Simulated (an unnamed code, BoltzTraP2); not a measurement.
## Band extrema and thermoelectric coefficients of CsLiH2 (invented, alpha-NaFeO2 type)

Wanted: the gap, valleys, effective masses and constant-relaxation-time transport of CsLiH2 (invented, alpha-NaFeO2 type).

Method: DFT PBEsol, scalar-relativistic, plane waves, PAW, in the unnamed code.

## Step 1: Starting point

It takes space group R-3m (No. 166, trigonal). The conventional cell has a = 3.698 Å, b = 3.698 Å, c = 18.117 Å, α = 90.00°, β = 90.00°, γ = 120.00°. Nearest to Li lie 6 H at 2.61 to 2.62 Å. Nearest to Cs lie 6 H at 2.61 to 2.62 Å. Nearest to H lie 3 Li at 2.61 to 2.62 Å and 3 Cs at 2.61 to 2.62 Å. Farther neighbours are not listed.

## Step 2: A first look on a coarse mesh

A cheap first run: it tells metal from semiconductor and sets the mesh and the occupations of what follows.

The input, input.yaml:

```yaml
crystal:
  lattice:
    - [1.849084, 1.067569, 6.039084]
    - [-1.849084, 1.067569, 6.039084]
    - [0.0, -2.135139, 6.039084]
  atoms:
    - { symbol: Li, position: [1.0, 0.0, 0.0] }
    - { symbol: Cs, position: [0.5, 0.5, 0.5] }
    - { symbol: H, position: [0.25, 0.25, 0.25] }
    - { symbol: H, position: [0.75, 0.75, 0.75] }
kpoints:
  mp_grid: { grid: [6, 6, 6] }
hamiltonian:
  xc: pbesol
scf:
  occupations: { method: gaussian, width: 0.1 }
output:
  forces: true
  stress: true
  eigenvalues: true
```

The run is started by

```sh
dft run input.yaml --threads 2 --pin off --max-ram 5120MiB --backend cpu --events-out ev --progress --plain --runs-dir out
```

Numbers of over 12 decimals in the logs are rounded to 6 here.

Output:

```text
basis.fft_grid_basis auto: the FFT boxes are laid along the combinations [[1, 0, -1], [0, 1, -1], [0, 0, 1]] of the cell's own vectors, 3.698, 3.698 and 6.405 Å long. The dense box has 25×25×45 points. Along the cell's own vectors, as sized, it would have 45×45×45, 3.24 times as many. Of the 12 symmetry operations that the crystal satisfies within crystal.symmetry.tolerance (time reversal apart; of a slab, those that [...]
Engine: dft, x86_64-unknown-linux-gnu
Pseudopotentials: kind: paw
Pseudopotential: Li, paw, valence charge 3, recommended cutoff 420 eV (normal), Li.paw
Pseudopotential: Cs, paw, valence charge 9, recommended cutoff 420 eV (normal), Cs.paw
Pseudopotential: H, paw, valence charge 1, recommended cutoff 420 eV (normal), H.paw
Functional definition: PBEsol
  exchange = pbesol_x
  correlation = pbesol_c
Crystal: 4 atoms, lattice volume = 71.528 Å³
Basis set: ecut = 420 eV, 1425 PW (Γ), FFT grids on a1−a3, a2−a3, a3, exchange–correlation on 50×50×90 points (8 copies of the dense FFT grid, shifted against one another)
Bands: 11, of which v1, the nominal top of the filled ones, is band 7 counted from 1 (6 counted from 0)
Symmetry: 12 space group operations
Space group: R-3m (ITA 166), of the structure as read, at distance tolerance 4.2e-5 Å
k-points: 32 of 216
Non-local potential: Li, projectors of the file, l = 0: 3, l = 1: 2, l = 2: 1
Non-local potential: Cs, projectors of the file, l = 0: 3, l = 1: 2, l = 2: 2, l = 3: 2
Non-local potential: H, projectors of the file, l = 0: 2, l = 1: 1
PAW form: soft (Blöchl's): semilocal exchange-correlation on the pseudo side does not see the compensation charge
PAW frozen core: Cs, regenerated for the run's functional, and the local potential with it (the file was generated under x = pbe(κ = 0.804, μ = 0.219515), c = pbe(β = 0.066725))
PAW one-centre angular grid: Li, 110 points (default); XC on 64 Gauss nodes
PAW one-centre angular grid: Cs, 194 points (default); XC on 64 Gauss nodes
PAW one-centre angular grid: H, 110 points (default); XC on 64 Gauss nodes
Initial density: superposition of atomic densities (neutral atoms: chi_scale 0, normalization atom), corrected by the library's trained network
Initial wavefunctions: pseudopotential atomic-orbital guess
Functional: x = pbesol(κ = 0.804, μ = 0.123457), c = pbesol(β = 0.046)
SCF iter   1: F=—  HF=-5819.676031 eV  |F-HF|=—  |Δ(HF+E_count)|=         —  Δρ=4.17e-3  dr2=1.25e-2  ethr=1.77e-3  ⟨swp⟩=5.5  Hψ=2346  notcnv=0
preconditioner: auto → none  [insulator: Δε(μ)=1.526 eV  Ē_g=9.734 eV  σ=0.100 eV  W_gap=1.00  n_scr=8 (ndim 8)  ℏωp=13.9 eV  f_vac=0.000  D(μ)=0.00/eV (n_scr^D=0)  ε∞_Penn≈3.0]
SCF iter   2: F=—  HF=-5819.673588 eV  |F-HF|=—  |Δ(HF+E_count)|=   2.44e-3  Δρ=1.28e-3  dr2=1.04e-3  ethr=8.90e-5  ⟨swp⟩=2.0  Hψ=729  notcnv=0
SCF iter   3: F=—  HF=-5819.673568 eV  |F-HF|=—  |Δ(HF+E_count)|=   2.06e-5  Δρ=5.41e-4  dr2=1.50e-4  ethr=7.43e-6  ⟨swp⟩=2.2  Hψ=556  notcnv=0
SCF iter   4: F=—  HF=-5819.673618 eV  |F-HF|=—  |Δ(HF+E_count)|=   5.00e-5  Δρ=8.27e-5  dr2=5.35e-6  ethr=1.07e-6  ⟨swp⟩=3.0  Hψ=576  notcnv=0
SCF iter   5: F=—  HF=-5819.673621 eV  |F-HF|=—  |Δ(HF+E_count)|=   3.04e-6  Δρ=2.20e-5  dr2=3.93e-7  ethr=3.82e-8  ⟨swp⟩=2.3  Hψ=544  notcnv=0
SCF iter   6: F=-5819.673621 eV  HF=-5819.673621 eV  |F-HF|=1.73e-8  |Δ(HF+E_count)|=   3.80e-7  Δρ=4.39e-6  dr2=1.38e-8  ethr=7.14e-10  ⟨swp⟩=5.1  Hψ=1707  notcnv=0
SCF 1 converged in 6 iterations: F = -5819.673621 eV  dr2 = 1.38e-8
  greatest PAW one-centre occupation: 0.999 electrons in one spin orbital (limit 2), on the Li atom at site 0 (counted from 0), in its partial waves of l = 0
SCF converged after 6 iterations
Free energy (F): -5819.673621 eV
Harris-Foulkes:  -5819.673621 eV  (|F-HF|=1.73e-8)
Internal energy: -5819.673621 eV  (E = F + TS)
E sigma→0 (E₀):  -5819.673621 eV
Fermi energy:    4.715743 eV
--- Per-component energies (eV) ---
  E_band       = -134.879815
  E_kinetic    = 192.923097
  E_local      = -392.423966  (includes V_loc(G=0)·N_el)
  E_nonlocal   = 0.764406
  E_hartree    = 131.494466
  E_xc         = -202.156195
  E_vxc        = -164.546515  (∫ρ·V_xc dr)
  E_paw        = -5004.043759  (= ΣΔE_a)
  E_vpaw       = -34.584445  (= ΣTr[D̂ρ^β])
  E_aug_tail   = -0.002142  (compensation charges beyond the density's cutoff)
  E_ewald      = -546.373688
  E_core_change = 0.144160  (= ΣΔE_core)
  E_smearing   = -0.000000  (= −TS)
  E_closure    = 0.000000  (closes the sum)
  Σ components = -5819.673621   (vs F -5819.673621, Δ=0.00e0)
--- Forces (eV/Å), atoms counted from 1 ---
  atom   1  Li    -0.00000000    -0.00000000     0.00000000
  atom   2  Cs    -0.00000000     0.00000000     0.00000000
  atom   3  H     -0.00000000    -0.00000004     1.38276535
  atom   4  H      0.00000000     0.00000004    -1.38276535
  max |Σ_I F_I| component: 1.45e-19 eV/Å
--- Stress (GPa, compression-positive) ---
        2.892361       0.000000       0.000000
        0.000000       2.892361      -0.000000
        0.000000      -0.000000       5.562322
  P = ⅓ Tr σ = 3.7823 GPa (37.823 kbar)
--- Band table (eV; the first three rows and the last of 32) ---
  k-point 0: bands = [... 3 lower, -3.0607, -3.0607, 0.7084, 3.9230, 5.9801, 9.4984, 9.4984, 10.3722]
  k-point 1: bands = [... 3 lower, -3.9597, -3.2293, 1.2528, 3.4836, 6.6300, 8.1523, 10.0813, 10.3068]
  k-point 2: bands = [... 3 lower, -4.2584, -3.5394, 1.7178, 3.2338, 6.3303, 7.2999, 9.0026, 9.9977]
  k-point 31: bands = [... 3 lower, -3.0612, -3.0612, 1.7682, 2.5367, 7.3202, 8.3135, 9.4335, 9.4335]
```

It took 1.4 s on 2 threads of AMD EPYC 7R43, shared host; peak memory 0.36 GiB.

Reading the cycles: dr2 is the Hartree energy of the density residual (eV), the measure of convergence; HF is the Harris–Foulkes estimate of the energy, which meets the free energy F at convergence.

This step gave:

* free energy: -5819.6736 eV
* pressure: 3.782 GPa
* energy per atom: -1454.9184 eV
* volume per atom: 17.88 Å³
* VBM k: 0, 0, -0.5
* CBM k: 0, -0.5, -0.5
* gap on the ground-state mesh: 1.578 eV
* direct gap on the ground-state mesh: 1.815 eV

Force by atom:

| atom | x (eV/Å) | y (eV/Å) | z (eV/Å) | size |
| --- | --- | --- | --- | --- |
| Li1 | 0.00 | 0.00 | 0.00 | 0.00 |
| Cs2 | 0.00 | 0.00 | 0.00 | 0.00 |
| H3 | 0.00 | 0.00 | 1.38 | 1.38 |
| H4 | 0.00 | 0.00 | -1.38 | 1.38 |

The cell starts compressed (3.8 GPa), and the mesh shows a gap of 1.58 eV.

## Step 3: Rough relaxation

The start is far from rest, so a rough relaxation on the coarse mesh comes first.

Changes to input.yaml since step 2:

```diff
@@ -20 +20,6 @@
   eigenvalues: true
+relax:
+  adjacent_minimum: "off"
+  f_tol: 0.05
+  max_steps: 80
+  cell: { stress_tol: 0.5 }
```

Output:

```text
[...]
Crystal: 4 atoms, lattice volume = 71.528 Å³
Basis set: ecut = 420 eV, 1425 PW (Γ), FFT grids on a1−a3, a2−a3, a3, exchange–correlation on 50×50×90 points (8 copies of the dense FFT grid, shifted against one another)
Bands: 11, of which v1, the nominal top of the filled ones, is band 7 counted from 1 (6 counted from 0)
Symmetry: 12 space group operations
[...]
k-points: 32 of 216
[...]
SCF iter   1: F=—  HF=-5819.676031 eV  |F-HF|=—  |Δ(HF+E_count)|=         —  Δρ=4.17e-3  dr2=1.25e-2  ethr=1.77e-3  ⟨swp⟩=5.5  Hψ=2346  notcnv=0
[...]
SCF iter   6: F=-5819.673621 eV  HF=-5819.673621 eV  |F-HF|=1.73e-8  |Δ(HF+E_count)|=   3.80e-7  Δρ=4.39e-6  dr2=1.38e-8  ethr=7.14e-10  ⟨swp⟩=5.1  Hψ=1707  notcnv=0
SCF 1 converged in 6 iterations: F = -5819.673621 eV  dr2 = 1.38e-8
[...]
relax step   1: F+E_penalty+E_count = -5819.67362130 eV  Δ(F+E_penalty+E_count) = +0.000e0 eV  max|allowed force component| = 1.383e0 eV/Å  Δτ_max = 0.0000 Å  P = +3.782 GPa  Ω = 71.528 Å³  (6 SCF iters, dr2 threshold 1.00e-7 eV, accepted)
Crystal: 4 atoms, lattice volume = 74.293 Å³
Basis set: ecut = 420 eV, 1443 PW (Γ), FFT grids on a1−a3, a2−a3, a3, exchange–correlation on 50×50×90 points (8 copies of the dense FFT grid, shifted against one another)
[...]
iter 1 solved again at ethr=8.01e-4 eV; its pass at ethr=3.10e-3 eV (dr2=1.12e-1 eV) is discarded
[...]
SCF iter   6: F=-5820.136341 eV  HF=-5820.136341 eV  |F-HF|=1.40e-8  |Δ(HF+E_count)|=   1.83e-8  Δρ=4.86e-6  dr2=2.14e-8  ethr=2.84e-9  ⟨swp⟩=3.0  Hψ=1343  notcnv=0
SCF 2 converged in 6 iterations: F = -5820.136341 eV  dr2 = 2.14e-8
relax step   2: F+E_penalty+E_count = -5820.13634082 eV  Δ(F+E_penalty+E_count) = -4.627e-1 eV  max|allowed force component| = 7.352e-1 eV/Å  Δτ_max = 0.1944 Å  P = +1.130 GPa  Ω = 74.293 Å³  energy of the carried Pulay correction = -7.154e-4 eV  (6 SCF iters, dr2 threshold 4.00e-7 eV, accepted)
Crystal: 4 atoms, lattice volume = 74.361 Å³
Basis set: ecut = 420 eV, 1461 PW (Γ), FFT grids on a1−a3, a2−a3, a3, exchange–correlation on 50×50×90 points (8 copies of the dense FFT grid, shifted against one another)
[...]
SCF iter   6: F=-5820.345933 eV  HF=-5820.345933 eV  |F-HF|=1.34e-9  |Δ(HF+E_count)|=   3.09e-8  Δρ=2.32e-6  dr2=3.86e-9  ethr=1.73e-9  ⟨swp⟩=2.4  Hψ=1231  notcnv=0
SCF 3 converged in 6 iterations: F = -5820.345933 eV  dr2 = 3.86e-9
relax step   3: F+E_penalty+E_count = -5820.34593310 eV  Δ(F+E_penalty+E_count) = -2.096e-1 eV  max|allowed force component| = 1.658e-1 eV/Å  Δτ_max = 0.1955 Å  P = -0.280 GPa  Ω = 74.361 Å³  energy of the carried Pulay correction = -7.325e-4 eV  (6 SCF iters, dr2 threshold 4.00e-7 eV, accepted)
[...]
relax step   4: F+E_penalty+E_count = -5820.36355629 eV  Δ(F+E_penalty+E_count) = -1.762e-2 eV  max|allowed force component| = 2.837e-2 eV/Å  Δτ_max = 0.0726 Å  P = -0.304 GPa  Ω = 72.739 Å³  energy of the carried Pulay correction = -3.166e-4 eV  (5 SCF iters, dr2 threshold 4.00e-7 eV, accepted)
[...]
SCF iter   1: F=—  HF=-5820.364148 eV  |F-HF|=—  |Δ(HF+E_count)|=         —  Δρ=1.73e-4  dr2=1.13e-6  ethr=3.50e-6  ⟨swp⟩=2.1  Hψ=3244  notcnv=0
eigensolver tolerance schedule: the retry pair's looser diagonalisation over-reported the residual by 431.72 of it (diagonalisation noise at 0.95 of the residual, at the tolerance the schedule requests for it); recorded, not acted on — ethr = c·dr2/N_el stays at c = 1.0e-1
[...]
SCF iter   2: F=—  HF=-5820.364220 eV  |F-HF|=—  |Δ(HF+E_count)|=   7.18e-5  Δρ=8.67e-5  dr2=2.70e-7  ethr=8.08e-9  ⟨swp⟩=2.1  Hψ=579  notcnv=0
[...]
SCF iter   4: F=-5820.364246 eV  HF=-5820.364246 eV  |F-HF|=1.37e-9  |Δ(HF+E_count)|=   2.00e-7  Δρ=1.02e-6  dr2=5.27e-10  ethr=2.86e-11  ⟨swp⟩=3.3  Hψ=1510  notcnv=0
SCF 5 converged in 4 iterations: F = -5820.364246 eV  dr2 = 5.27e-10
relax step   5: F+E_penalty+E_count = -5820.36424567 eV  Δ(F+E_penalty+E_count) = -6.894e-4 eV  max|allowed force component| = 2.825e-2 eV/Å  Δτ_max = 0.0000 Å  P = -0.294 GPa  Ω = 72.739 Å³  stress off target by 3.64e-1 GPa  SCF on the basis re-selected at this cell (its energy is not comparable with the rows above)  (4 SCF iters)
basis re-selected at this cell: Δ(F+E_penalty+E_count) = -6.894e-4 eV, ΔP = +0.010 GPa vs the last step (what re-selecting the basis moved, of the pressure what is left beyond the Pulay correction that the steps carried, after the strain that the cell walked since its last selection, with what the two solves' SCF thresholds leave and, on support functions, any second-order correction that the steps lacked; it is no m [...]
SCF converged after 4 iterations
Free energy (F): -5820.364246 eV
[...]
Internal energy: -5820.364246 eV  (E = F + TS)
E sigma→0 (E₀):  -5820.364246 eV
Fermi energy:    4.353480 eV
[...]
--- Forces (eV/Å), atoms counted from 1 ---
  atom   1  Li     0.00000000    -0.00000000    -0.00000000
  atom   2  Cs     0.00000000     0.00000000     0.00000000
  atom   3  H      0.00000000     0.00000000    -0.02825492
  atom   4  H     -0.00000000    -0.00000000     0.02825492
  max |Σ_I F_I| component: 1.05e-30 eV/Å
--- Stress (GPa, compression-positive) ---
       -0.259431      -0.000000       0.000000
       -0.000000      -0.259431       0.000000
        0.000000       0.000000      -0.363519
  P = ⅓ Tr σ = -0.2941 GPa (-2.941 kbar)
--- Band table (eV; the first three rows and the last of 32) ---
  k-point 0: bands = [... 3 lower, -3.9234, -3.9234, 0.3617, 3.5013, 5.8152, 8.9519, 8.9519, 11.0062]
  k-point 1: bands = [... 3 lower, -4.8068, -4.1080, 0.7598, 3.3438, 6.6265, 7.9828, 9.8245, 10.2101]
  k-point 2: bands = [... 3 lower, -4.9265, -4.4459, 1.4847, 3.1500, 5.8347, 7.6812, 8.9793, 10.2437]
  k-point 31: bands = [... 3 lower, -3.9235, -3.9235, 1.4483, 1.9781, 6.3103, 8.9280, 8.9280, 10.5747]
--- Relaxed structure (4 steps of the walk, 4 accepted, 1 SCFs on fresh bases) ---
  F+E_penalty+E_count = -5820.36424567 eV   max|allowed force component| = 2.825e-2 eV/Å   (the final SCF, on the basis selected at the relaxed cell)
  cell:  # Å, volume = 72.7385 Å³
    - [1.813507, 1.047029, 6.384625]
    - [-1.813507, 1.047029, 6.384625]
    - [0, -2.094058, 6.384625]
  atoms:
    - { symbol: Li, position: [1.0, 5.551115123125783e-17, 5.551115123125783e-17] }
    - { symbol: Cs, position: [0.5, 0.5, 0.5] }
    - { symbol: H, position: [0.275528, 0.275528, 0.275528] }
    - { symbol: H, position: [0.724472, 0.724472, 0.724472] }
```

Elapsed: 7.4 s, on 2 threads; peak memory 0.4 GiB; 14 s of CPU time.

Step by step:

| step | energy less that of the first step (eV) | largest force component (eV/Å) | pressure (GPa) | volume (Å³) |
| --- | --- | --- | --- | --- |
| 1 | 0.0000 | 1.3828 | 3.78 | 71.53 |
| 2 | -0.4627 | 0.7352 | 1.13 | 74.29 |
| 3 | -0.6723 | 0.1658 | -0.28 | 74.36 |
| 4 | -0.6899 | 0.0284 | -0.30 | 72.74 |
| 5* | -0.6906 | 0.0283 | -0.29 | 72.74 |

Relaxation steps marked * repeat the geometry before them on a plane-wave basis chosen anew for their cell, so energy and pressure can jump there.

The run keeps the 12 symmetry operations that it works with, so distortions that break them were not tested.

| conventional cell, symmetrised | before | after | change |
| --- | --- | --- | --- |
| a (Å) | 3.698 | 3.627 | -1.9 % |
| b (Å) | 3.698 | 3.627 | -1.9 % |
| c (Å) | 18.117 | 19.154 | +5.7 % |
| volume (Å³/atom) | 17.88 | 18.18 | +1.7 % |

The atoms that moved most (Å, as changes of fractional coordinates times the final cell):

| atom | dx | dy | dz | length |
| --- | --- | --- | --- | --- |
| H4 | 0.000 | 0.000 | -0.489 | 0.489 |
| H3 | 0.000 | 0.000 | 0.489 | 0.489 |

Numbers from this step:

* free energy: -5820.3642 eV
* pressure: -0.2941 GPa
* energy per atom: -1455.0911 eV
* volume per atom: 18.18 Å³
* gap on the ground-state mesh: 1.684 eV
* direct gap on the ground-state mesh: 1.761 eV

The relaxation ends with a largest force component of 0.028 eV/Å and a pressure of -0.29 GPa.

[end of part 1 of 5]

[Launcher and loader lines and one remark on files are left out of these logs.]

[Logs are printed without paths, hosts, clocks, repeated set-up lines and the standing remarks that a program may print on its own settings, such as how far it seeks lower states.]

[Hosts, paths, dates, database ids (printed as entryN), source tags and the programs' standing remarks are cut or masked in the printed files.]
